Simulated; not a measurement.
**ZrC/GaN/ZrN: conductance against the thickness of the layer**

Wanted: T(E), the conductance and its decay constant for ZrC/GaN/ZrN. The lower electrode is ZrC rock salt(111), the upper one ZrN rock salt(111); the barrier is GaN wurtzite(0001) (whole bilayers). In the first transport cell, after relaxation, the nearest pair of electrode and barrier is Zr–N at 2.65 Å, at a slant, at the lower face and Zr–N at 2.97 Å, along the normal, at the upper one. All share a net of side 3.33 Å, which strains the lower electrode by +0.0 %, the upper one by +2.4 % and the barrier by +3.4 %, against typed lattice constants near PBE's. The first steps treat the bulk electrodes alone.

Method: PBE DFT, plane waves, PAW files, in the first sound run; inputs show where later runs differ.

## (1) Starting point

Symmetry: Fm-3m, No. 225, cubic system. The conventional cell has a = 4.710 Å, b = 4.710 Å, c = 4.710 Å, α = 90.00°, β = 90.00°, γ = 90.00°. Nearest to Zr lie 6 C at 2.35 Å. C has 6 Zr at 2.35 Å nearest. Farther neighbours are not listed.

## (2) The strained electrode, electrode ZrC rock salt(111)

The electrode is held to the junction's net and relaxed along the normal; its spacing is used for the ideal lead layers.

Input file input.yaml:

```yaml
crystal:
  lattice:
    - [3.33, 0.0, 0.0]
    - [-1.665, 2.8838645946, 0.0]
    - [0.0, 0.0, 8.1587702258]
  atoms:
    - { symbol: Zr, position: [0.0, 0.0, 0.0] }
    - { symbol: C, position: [0.3333333333, 0.6666666667, 0.1666666667] }
    - { symbol: Zr, position: [0.6666666667, 0.3333333333, 0.3333333333] }
    - { symbol: C, position: [0.0, 0.0, 0.5] }
    - { symbol: Zr, position: [0.3333333333, 0.6666666667, 0.6666666667] }
    - { symbol: C, position: [0.6666666667, 0.3333333333, 0.8333333333] }
kpoints:
  mp_grid: { grid: [12, 12, 4] }
scf:
  occupations: { method: fermi_dirac, width: 0.1 }
  max_iter: 150
hamiltonian:
  xc: pbe
relax:
  f_tol: 0.01
  max_steps: 40
  cell: { fix: [a, b, angles] }
```

Launch:

```bash
$ dft run input.yaml --threads 4 --pin off --max-ram 10240MiB --backend cpu --events-out ev --progress --plain --runs-dir out
```

Numbers of over 12 decimals in the logs are rounded to 6 here.

Log:

```text
Engine: dft, x86_64-unknown-linux-gnu
Pseudopotentials: kind: paw
Pseudopotential: Zr, paw, valence charge 12, recommended cutoff 420 eV (normal), Zr.paw
Pseudopotential: C, paw, valence charge 4, recommended cutoff 420 eV (normal), C.paw
Functional definition: PBE
  parameter kappa = 0.804
  parameter beta = 0.066725
  exchange = pbe_x(kappa = kappa, mu = beta*pi^2/3)
  correlation = pbe_c(beta = beta)
Crystal: 6 atoms, lattice volume = 78.351 Å³
Basis set: ecut = 420 eV, 1563 PW (Γ), exchange–correlation on 48×48×120 points (8 copies of the dense FFT grid, shifted against one another)
Bands: 30, of which v1, the nominal top of the filled ones, is band 24 counted from 1 (23 counted from 0)
Symmetry: 36 space group operations
Space group: R-3m (ITA 166), of the structure as read, at distance tolerance 4.3e-5 Å
k-points: 69 of 576
Non-local potential: Zr, projectors of the file, l = 0: 3, l = 1: 2, l = 2: 2, l = 3: 2
Non-local potential: C, projectors of the file, l = 0: 2, l = 1: 2, l = 2: 1
PAW form: soft (Blöchl's): semilocal exchange-correlation on the pseudo side does not see the compensation charge
PAW one-centre angular grid: Zr, 590 points (default); XC on 64 Gauss nodes
PAW one-centre angular grid: C, 110 points (default); XC on 64 Gauss nodes
Initial density: superposition of atomic densities (neutral atoms: chi_scale 0, normalization atom), corrected by the library's trained network
Initial wavefunctions: pseudopotential atomic-orbital guess
Functional: x = pbe(κ = 0.804, μ = 0.219515), c = pbe(β = 0.066725)
SCF iter   1: F=—  HF=-13309.503494 eV  |F-HF|=—  |Δ(HF+E_count)|=         —  Δρ=1.38e-3  dr2=1.43e-3  ethr=1.77e-3  ⟨swp⟩=4.2  Hψ=8009  notcnv=0
preconditioner: auto → Kerker (q_TF=auto, 2.514 Å⁻¹)  [metal: Δε(μ)=0.090 eV  Ē_g=16.613 eV  σ=0.100 eV  W_gap=0.22  n_scr=24 (ndim 8)  ℏωp=27.2 eV  f_vac=0.000  D(μ)=0.91/eV (n_scr^D=2)]
SCF iter   2: F=—  HF=-13309.501704 eV  |F-HF|=—  |Δ(HF+E_count)|=   1.79e-3  Δρ=5.48e-4  dr2=8.00e-5  ethr=2.98e-6  ⟨swp⟩=2.0  Hψ=4199  notcnv=0
SCF iter   3: F=—  HF=-13309.501772 eV  |F-HF|=—  |Δ(HF+E_count)|=   6.76e-5  Δρ=2.47e-4  dr2=1.41e-5  ethr=1.67e-7  ⟨swp⟩=2.0  Hψ=2618  notcnv=0
SCF iter   4: F=—  HF=-13309.501787 eV  |F-HF|=—  |Δ(HF+E_count)|=   1.52e-5  Δρ=2.69e-5  dr2=4.23e-7  ethr=2.93e-8  ⟨swp⟩=2.9  Hψ=3640  notcnv=0
iter 5 did not close the SCF: its close was put off for the readings that it lacked (scf_convergence_deferred on its scf_iter line)
SCF iter   5: F=-13309.501787 eV  HF=-13309.501787 eV  |F-HF|=7.98e-9  |Δ(HF+E_count)|=   1.73e-8  Δρ=9.15e-6  dr2=4.35e-8  ethr=8.80e-10  ⟨swp⟩=2.3  Hψ=3181  notcnv=0
SCF iter   6: F=-13309.501787 eV  HF=-13309.501787 eV  |F-HF|=3.07e-10  |Δ(HF+E_count)|=   1.51e-8  Δρ=1.54e-6  dr2=7.88e-10  ethr=9.06e-11  ⟨swp⟩=2.0  Hψ=6627  notcnv=0
SCF 1 converged in 6 iterations: F = -13309.501787 eV  dr2 = 7.88e-10
  greatest PAW one-centre occupation: 0.996 electrons in one spin orbital (limit 2), on the Zr atom at site 4 (counted from 0), in its partial waves of l = 0
relax step   1: F+E_penalty+E_count = -13309.50178707 eV  Δ(F+E_penalty+E_count) = +0.000e0 eV  max|allowed force component| = 5.103e-26 eV/Å  Δτ_max = 0.0000 Å  P = -0.108 GPa  Ω = 78.351 Å³  fix = [a, b, alpha, beta, gamma]  reactions: a -0.087, b -0.087 GPa  (6 SCF iters, dr2 threshold 1.00e-7 eV, accepted)
Crystal: 6 atoms, lattice volume = 78.276 Å³
Initial density: handed on by an earlier stage of this run
Initial wavefunctions: those handed on with the density
iter 1 solved again at ethr=5.61e-8 eV; its pass at ethr=3.10e-3 eV (dr2=2.69e-5 eV) is discarded
SCF iter   1: F=—  HF=-13309.501860 eV  |F-HF|=—  |Δ(HF+E_count)|=         —  Δρ=1.56e-4  dr2=2.28e-5  ethr=5.61e-8  ⟨swp⟩=2.0  Hψ=10192  notcnv=0
preconditioner: auto → Kerker (q_TF=auto, 2.515 Å⁻¹)  [metal: Δε(μ)=0.087 eV  Ē_g=16.614 eV  σ=0.100 eV  W_gap=0.21  n_scr=24 (ndim 8)  ℏωp=27.2 eV  f_vac=0.000  D(μ)=0.91/eV (n_scr^D=2)]
SCF iter   2: F=—  HF=-13309.501855 eV  |F-HF|=—  |Δ(HF+E_count)|=   5.83e-6  Δρ=4.54e-5  dr2=1.24e-6  ethr=4.75e-8  ⟨swp⟩=2.0  Hψ=2893  notcnv=0
SCF iter   3: F=—  HF=-13309.501854 eV  |F-HF|=—  |Δ(HF+E_count)|=   1.74e-7  Δρ=2.03e-5  dr2=2.27e-7  ethr=2.59e-9  ⟨swp⟩=2.3  Hψ=2696  notcnv=0
SCF iter   4: F=-13309.501854 eV  HF=-13309.501854 eV  |F-HF|=1.64e-10  |Δ(HF+E_count)|=   2.16e-8  Δρ=2.59e-6  dr2=4.71e-9  ethr=1.18e-10  ⟨swp⟩=4.0  Hψ=7282  notcnv=0
SCF 2 converged in 4 iterations: F = -13309.501854 eV  dr2 = 4.71e-9
relax step   2: F+E_penalty+E_count = -13309.50185440 eV  Δ(F+E_penalty+E_count) = -6.733e-5 eV  max|allowed force component| = 2.415e-27 eV/Å  Δτ_max = 0.0000 Å  P = +0.105 GPa  Ω = 78.276 Å³  energy of the carried Pulay correction = +9.224e-5 eV  fix = [a, b, alpha, beta, gamma]  (4 SCF iters, dr2 threshold 5.69e-8 eV, rejected (line search))
Crystal: 6 atoms, lattice volume = 78.323 Å³
iter 1 solved again at ethr=2.14e-8 eV; its pass at ethr=3.10e-3 eV (dr2=1.03e-5 eV) is discarded
SCF iter   1: F=—  HF=-13309.501836 eV  |F-HF|=—  |Δ(HF+E_count)|=         —  Δρ=9.75e-5  dr2=8.85e-6  ethr=2.14e-8  ⟨swp⟩=2.0  Hψ=10205  notcnv=0
preconditioner: auto → Kerker (q_TF=auto, 2.514 Å⁻¹)  [metal: Δε(μ)=0.086 eV  Ē_g=16.613 eV  σ=0.100 eV  W_gap=0.21  n_scr=24 (ndim 8)  ℏωp=27.2 eV  f_vac=0.000  D(μ)=0.91/eV (n_scr^D=2)]
SCF iter   2: F=—  HF=-13309.501833 eV  |F-HF|=—  |Δ(HF+E_count)|=   2.90e-6  Δρ=2.82e-5  dr2=4.60e-7  ethr=1.84e-8  ⟨swp⟩=2.0  Hψ=2893  notcnv=0
SCF iter   3: F=—  HF=-13309.501834 eV  |F-HF|=—  |Δ(HF+E_count)|=   6.77e-7  Δρ=1.24e-5  dr2=8.10e-8  ethr=9.58e-10  ⟨swp⟩=2.3  Hψ=2683  notcnv=0
SCF iter   4: F=—  HF=-13309.501834 eV  |F-HF|=—  |Δ(HF+E_count)|=   8.31e-9  Δρ=1.51e-6  dr2=1.60e-9  ethr=1.69e-10  ⟨swp⟩=2.9  Hψ=3812  notcnv=0
SCF iter   5: F=-13309.501834 eV  HF=-13309.501834 eV  |F-HF|=1.82e-12  |Δ(HF+E_count)|=  2.02e-10  Δρ=2.93e-7  dr2=4.61e-11  ethr=1.00e-12  ⟨swp⟩=3.1  Hψ=8504  notcnv=0
SCF 3 converged in 5 iterations: F = -13309.501834 eV  dr2 = 4.61e-11
relax step   3: F+E_penalty+E_count = -13309.50183405 eV  Δ(F+E_penalty+E_count) = -4.697e-5 eV  max|allowed force component| = 1.869e-28 eV/Å  Δτ_max = 0.0000 Å  P = -0.030 GPa  Ω = 78.323 Å³  energy of the carried Pulay correction = +3.402e-5 eV  fix = [a, b, alpha, beta, gamma]  reactions: a -0.044, b -0.044 GPa  (5 SCF iters, accepted)
Initial wavefunctions: pseudopotential atomic-orbital guess (no wavefunctions were taken with the density)
iter 1 solved again at ethr=3.94e-8 eV; its pass at ethr=3.10e-3 eV (dr2=1.89e-5 eV) is discarded
SCF iter   1: F=—  HF=-13309.501773 eV  |F-HF|=—  |Δ(HF+E_count)|=         —  Δρ=2.17e-6  dr2=5.17e-10  ethr=3.94e-8  ⟨swp⟩=3.3  Hψ=13596  notcnv=0
eigensolver tolerance schedule: the retry pair's looser diagonalisation over-reported the residual by 36522.42 of it (diagonalisation noise at 0.86 of the residual, at the tolerance the schedule requests for it); recorded, not acted on — ethr = c·dr2/N_el stays at c = 1.0e-1
SCF iter   2: F=—  HF=-13309.501774 eV  |F-HF|=—  |Δ(HF+E_count)|=   3.01e-7  Δρ=1.20e-6  dr2=1.47e-10  ethr=1.08e-12  ⟨swp⟩=3.4  Hψ=4459  notcnv=0
SCF iter   3: F=-13309.501774 eV  HF=-13309.501774 eV  |F-HF|=9.09e-12  |Δ(HF+E_count)|=  5.40e-10  Δρ=1.20e-7  dr2=2.48e-12  ethr=1.00e-12  ⟨swp⟩=4.0  Hψ=6502  notcnv=0
SCF 4 converged in 3 iterations: F = -13309.501774 eV  dr2 = 2.48e-12
relax step   4: F+E_penalty+E_count = -13309.50177358 eV  Δ(F+E_penalty+E_count) = +6.046e-5 eV  max|allowed force component| = 1.381e-27 eV/Å  Δτ_max = 0.0000 Å  P = -0.030 GPa  Ω = 78.323 Å³  fix = [a, b, alpha, beta, gamma]  reactions: a -0.045, b -0.045 GPa  stress off target by 1.43e-3 GPa on what of the cell is left free  SCF on the basis re-selected at this cell (its energy is not comparable with the rows above)  (3 SCF iters)
basis re-selected at this cell: Δ(F+E_penalty+E_count) = +6.046e-5 eV, ΔP = -0.001 GPa vs the last step (what re-selecting the basis moved, of the pressure what is left beyond the Pulay correction that the steps carried, after the strain that the cell walked since its last selection, with what the two solves' SCF thresholds leave and, on support functions, any second-order correction that the steps lacked; it is no m [...]
SCF converged after 3 iterations
Free energy (F): -13309.501774 eV
Harris-Foulkes:  -13309.501774 eV  (|F-HF|=9.09e-12)
Internal energy: -13309.470842 eV  (E = F + TS)
E sigma→0 (E₀):  -13309.486308 eV
Entropy (-TS):   -0.030932 eV (-5.155 meV/atom)
Fermi energy:    14.786617 eV
--- Per-component energies (eV) ---
  E_band       = -150.969471
  E_kinetic    = 1266.574692
  E_local      = -1792.846404  (includes V_loc(G=0)·N_el)
  E_nonlocal   = 313.140960
  E_hartree    = 538.134615
  E_xc         = -633.987875
  E_vxc        = -757.912926  (∫ρ·V_xc dr)
  E_paw        = -9155.955961  (= ΣΔE_a)
  E_vpaw       = -256.195138  (= ΣTr[D̂ρ^β])
  E_aug_tail   = 0.000102  (compensation charges beyond the density's cutoff)
  E_ewald      = -3844.530970
  E_smearing   = -0.030932  (= −TS)
  E_closure    = -0.000000  (closes the sum)
  Σ components = -13309.501774   (vs F -13309.501774, Δ=0.00e0)
--- Forces (eV/Å), atoms counted from 1 ---
  atom   1  Zr     0.00000000     0.00000000     0.00000000
  atom   2  C      0.00000000    -0.00000000     0.00000000
  atom   3  Zr    -0.00000000     0.00000000    -0.00000000
  atom   4  C      0.00000000    -0.00000000     0.00000000
  atom   5  Zr     0.00000000     0.00000000     0.00000000
  atom   6  C     -0.00000000    -0.00000000     0.00000000
  max |Σ_I F_I| component: 1.11e-27 eV/Å
--- Stress (GPa, compression-positive) ---
       -0.044866      -0.000000      -0.000000
       -0.000000      -0.044866      -0.000000
       -0.000000      -0.000000      -0.001428
  P = ⅓ Tr σ = -0.0304 GPa (-0.304 kbar)
--- Relaxed structure (3 steps of the walk, 2 accepted, 1 SCFs on fresh bases) ---
  F+E_penalty+E_count = -13309.50177358 eV   max|allowed force component| = 1.381e-27 eV/Å   (the final SCF, on the basis selected at the relaxed cell)
  cell:  # Å, volume = 78.3234 Å³
    - [3.330000, 0, 0]
    - [-1.665000, 2.883865, 0]
    - [0, 0, 8.155906]
  atoms:
    - { symbol: Zr, position: [0, 0, 0] }
    - { symbol: C, position: [0.333333, 0.666667, 0.166667] }
    - { symbol: Zr, position: [0.666667, 0.333333, 0.333333] }
    - { symbol: C, position: [0, 0, 0.5] }
    - { symbol: Zr, position: [0.333333, 0.666667, 0.666667] }
    - { symbol: C, position: [0.666667, 0.333333, 0.833333] }
```

The job ended after 10 s (4 threads of Intel Xeon Platinum 8488C (Sapphire Rapids), shared host; peak memory 0.6 GiB).

Little changed from the start: no atom moved by 0.005 Å and no cell edge by 0.1 %.

This step gave:

- free energy: -13309.5018 eV
- Fermi energy: 14.79 eV
- pressure: -0.03039 GPa

## (3) The strained electrode, electrode ZrN rock salt(111)

System of this step: ZrN. The structure is trigonal, space group R-3m (No. 166). Conventional cell: a = 3.330 Å, b = 3.330 Å, c = 7.835 Å, α = 90.00°, β = 90.00°, γ = 120.00°. Nearest to Zr lie 6 N at 2.32 Å. N has 6 Zr at 2.32 Å nearest. Farther neighbours and most contacts between anions are not listed.

The electrode is held to the junction's net and relaxed along the normal; its spacing is used for the ideal lead layers.

input.yaml, the sections that differ from step 2:

```yaml
crystal:
  lattice:
    - [3.33, 0.0, 0.0]
    - [-1.665, 2.8838645946, 0.0]
    - [0.0, 0.0, 7.8348767248]
  atoms:
    - { symbol: Zr, position: [0.0, 0.0, 0.0] }
    - { symbol: "N", position: [0.3333333333, 0.6666666667, 0.1666666667] }
    - { symbol: Zr, position: [0.6666666667, 0.3333333333, 0.3333333333] }
    - { symbol: "N", position: [0.0, 0.0, 0.5] }
    - { symbol: Zr, position: [0.3333333333, 0.6666666667, 0.6666666667] }
    - { symbol: "N", position: [0.6666666667, 0.3333333333, 0.8333333333] }
# kpoints, scf, hamiltonian, relax: as in step 2
```

Log:

```text
[...]
Crystal: 6 atoms, lattice volume = 75.240 Å³
Basis set: ecut = 420 eV, 1491 PW (Γ), exchange–correlation on 48×48×108 points (8 copies of the dense FFT grid, shifted against one another)
Bands: 32, of which v1, the nominal top of the filled ones, is band 26 counted from 1 (25 counted from 0)
Symmetry: 36 space group operations
[...]
k-points: 69 of 576
[...]
SCF iter   1: F=—  HF=-13713.850696 eV  |F-HF|=—  |Δ(HF+E_count)|=         —  Δρ=1.57e-3  dr2=2.25e-3  ethr=1.77e-3  ⟨swp⟩=4.7  Hψ=8311  notcnv=0
[...]
SCF iter   6: F=-13713.848452 eV  HF=-13713.848452 eV  |F-HF|=3.27e-11  |Δ(HF+E_count)|=   1.22e-8  Δρ=1.83e-6  dr2=1.29e-9  ethr=9.16e-11  ⟨swp⟩=2.0  Hψ=7309  notcnv=0
SCF 1 converged in 6 iterations: F = -13713.848452 eV  dr2 = 1.29e-9
[...]
relax step   1: F+E_penalty+E_count = -13713.84845173 eV  Δ(F+E_penalty+E_count) = +0.000e0 eV  max|allowed force component| = 1.909e-27 eV/Å  Δτ_max = 0.0000 Å  P = -7.760 GPa  Ω = 75.240 Å³  fix = [a, b, alpha, beta, gamma]  reactions: a -10.882, b -10.882 GPa  (6 SCF iters, dr2 threshold 1.00e-7 eV, accepted)
Crystal: 6 atoms, lattice volume = 74.572 Å³
Basis set: ecut = 420 eV, 1489 PW (Γ), exchange–correlation on 48×48×108 points (8 copies of the dense FFT grid, shifted against one another)
[...]
SCF iter   4: F=-13713.849051 eV  HF=-13713.849051 eV  |F-HF|=6.15e-8  |Δ(HF+E_count)|=   6.05e-6  Δρ=2.80e-5  dr2=4.04e-7  ethr=1.18e-9  ⟨swp⟩=2.9  Hψ=9106  notcnv=0
SCF 2 converged in 4 iterations: F = -13713.849051 eV  dr2 = 4.04e-7
relax step   2: F+E_penalty+E_count = -13713.84905068 eV  Δ(F+E_penalty+E_count) = -5.989e-4 eV  max|allowed force component| = 4.368e-26 eV/Å  Δτ_max = 0.0000 Å  P = -5.783 GPa  Ω = 74.572 Å³  energy of the carried Pulay correction = +1.510e-3 eV  fix = [a, b, alpha, beta, gamma]  (4 SCF iters, dr2 threshold 6.00e-7 eV, rejected (line search))
Crystal: 6 atoms, lattice volume = 74.950 Å³
[...]
SCF iter   7: F=-13713.850496 eV  HF=-13713.850496 eV  |F-HF|=1.82e-12  |Δ(HF+E_count)|=  1.00e-10  Δρ=6.24e-8  dr2=1.99e-12  ethr=1.00e-12  ⟨swp⟩=4.0  Hψ=6811  notcnv=0
SCF 3 converged in 7 iterations: F = -13713.850496 eV  dr2 = 1.99e-12
relax step   3: F+E_penalty+E_count = -13713.85049648 eV  Δ(F+E_penalty+E_count) = -2.045e-3 eV  max|allowed force component| = 7.079e-29 eV/Å  Δτ_max = 0.0000 Å  P = -6.912 GPa  Ω = 74.950 Å³  energy of the carried Pulay correction = +6.542e-4 eV  fix = [a, b, alpha, beta, gamma]  reactions: a -10.360, b -10.360 GPa  (7 SCF iters, accepted)
[...]
SCF iter   4: F=-13713.849876 eV  HF=-13713.849876 eV  |F-HF|=9.09e-12  |Δ(HF+E_count)|=   6.13e-9  Δρ=1.81e-7  dr2=1.20e-11  ethr=1.00e-12  ⟨swp⟩=3.0  Hψ=8555  notcnv=0
SCF 4 converged in 4 iterations: F = -13713.849876 eV  dr2 = 1.20e-11
relax step   4: F+E_penalty+E_count = -13713.84987589 eV  Δ(F+E_penalty+E_count) = +6.206e-4 eV  max|allowed force component| = 6.205e-28 eV/Å  Δτ_max = 0.0000 Å  P = -6.925 GPa  Ω = 74.950 Å³  fix = [a, b, alpha, beta, gamma]  reactions: a -10.368, b -10.368 GPa  stress off target by 3.95e-2 GPa on what of the cell is left free  SCF on the basis re-selected at this cell (its energy is not comparable with the rows above)  (4 SCF iters)
[...]
SCF converged after 4 iterations
Free energy (F): -13713.849876 eV
[...]
Internal energy: -13713.786340 eV  (E = F + TS)
E sigma→0 (E₀):  -13713.818108 eV
Entropy (-TS):   -0.063536 eV (-10.589 meV/atom)
Fermi energy:    17.002906 eV
[...]
--- Stress (GPa, compression-positive) ---
      -10.367548       0.000000      -0.000000
        0.000000     -10.367548      -0.000000
       -0.000000      -0.000000      -0.039530
  P = ⅓ Tr σ = -6.9249 GPa (-69.249 kbar)
--- Relaxed structure (3 steps of the walk, 2 accepted, 1 SCFs on fresh bases) ---
[...]
cell:  # Å, volume = 74.9502 Å³
    - [3.330000, 0, 0]
    - [-1.665000, 2.883865, 0]
    - [0, 0, 7.804655]
  atoms:
    - { symbol: Zr, position: [0, 0, 0] }
    - { symbol: N, position: [0.333333, 0.666667, 0.166667] }
    - { symbol: Zr, position: [0.666667, 0.333333, 0.333333] }
    - { symbol: N, position: [0, 0, 0.500000] }
    - { symbol: Zr, position: [0.333333, 0.666667, 0.666667] }
    - { symbol: N, position: [0.666667, 0.333333, 0.833333] }
```

Run time: 5 s. Hardware: 4 threads; peak memory 0.62 GiB; 19 s of CPU time.

This run has no spin polarisation although its electron count is odd.

Step by step:

| step | energy less that of the first step (eV) | largest force component (eV/Å) | pressure (GPa) | volume (Å³) |
| --- | --- | --- | --- | --- |
| 1 | 0.0000 | 0.0000 | -7.76 | 75.24 |
| 2 | -0.0006 | 0.0000 | -5.78 | 74.57 |
| 3 | -0.0020 | 0.0000 | -6.91 | 74.95 |
| 4* | -0.0014 | 0.0000 | -6.92 | 74.95 |

Relaxation steps marked * repeat the geometry before them on a plane-wave basis chosen anew for their cell, so energy and pressure can jump there. Relaxation step 2 was tried and not accepted.

The run keeps the 36 symmetry operations that it works with, so distortions that break them were not tested.

| conventional cell, symmetrised | before | after | change |
| --- | --- | --- | --- |
| a (Å) | 3.330 | 3.330 | -0.0 % |
| b (Å) | 3.330 | 3.330 | -0.0 % |
| c (Å) | 7.835 | 7.805 | -0.4 % |
| volume (Å³/atom) | 12.54 | 12.49 | -0.4 % |

The relaxed structure:

```xyz
6
Lattice="3.3300 0.0000 0.0000 -1.6650 2.8839 0.0000 0.0000 0.0000 7.8047" Properties=species:S:1:pos:R:3 pbc="T T T"
Zr    0.0000    0.0000    0.0000
N     0.0000    1.9226    1.3008
Zr    1.6650    0.9613    2.6016
N     0.0000    0.0000    3.9023
Zr    0.0000    1.9226    5.2031
N     1.6650    0.9613    6.5039
```

Numbers from this step:

| Property | Result |
| --- | --- |
| free energy | -13713.8499 eV |
| Fermi energy | 17.00 eV |
| pressure | -6.925 GPa |

(Continued in part 2 of 6.)

[Logs are printed without paths, hosts, clocks, repeated set-up lines and the standing remarks that a program may print on its own settings, such as how far it seeks lower states.]

[Hosts, paths, dates, database ids (printed as entryN), source tags and the programs' standing remarks are cut or masked in the printed files.]
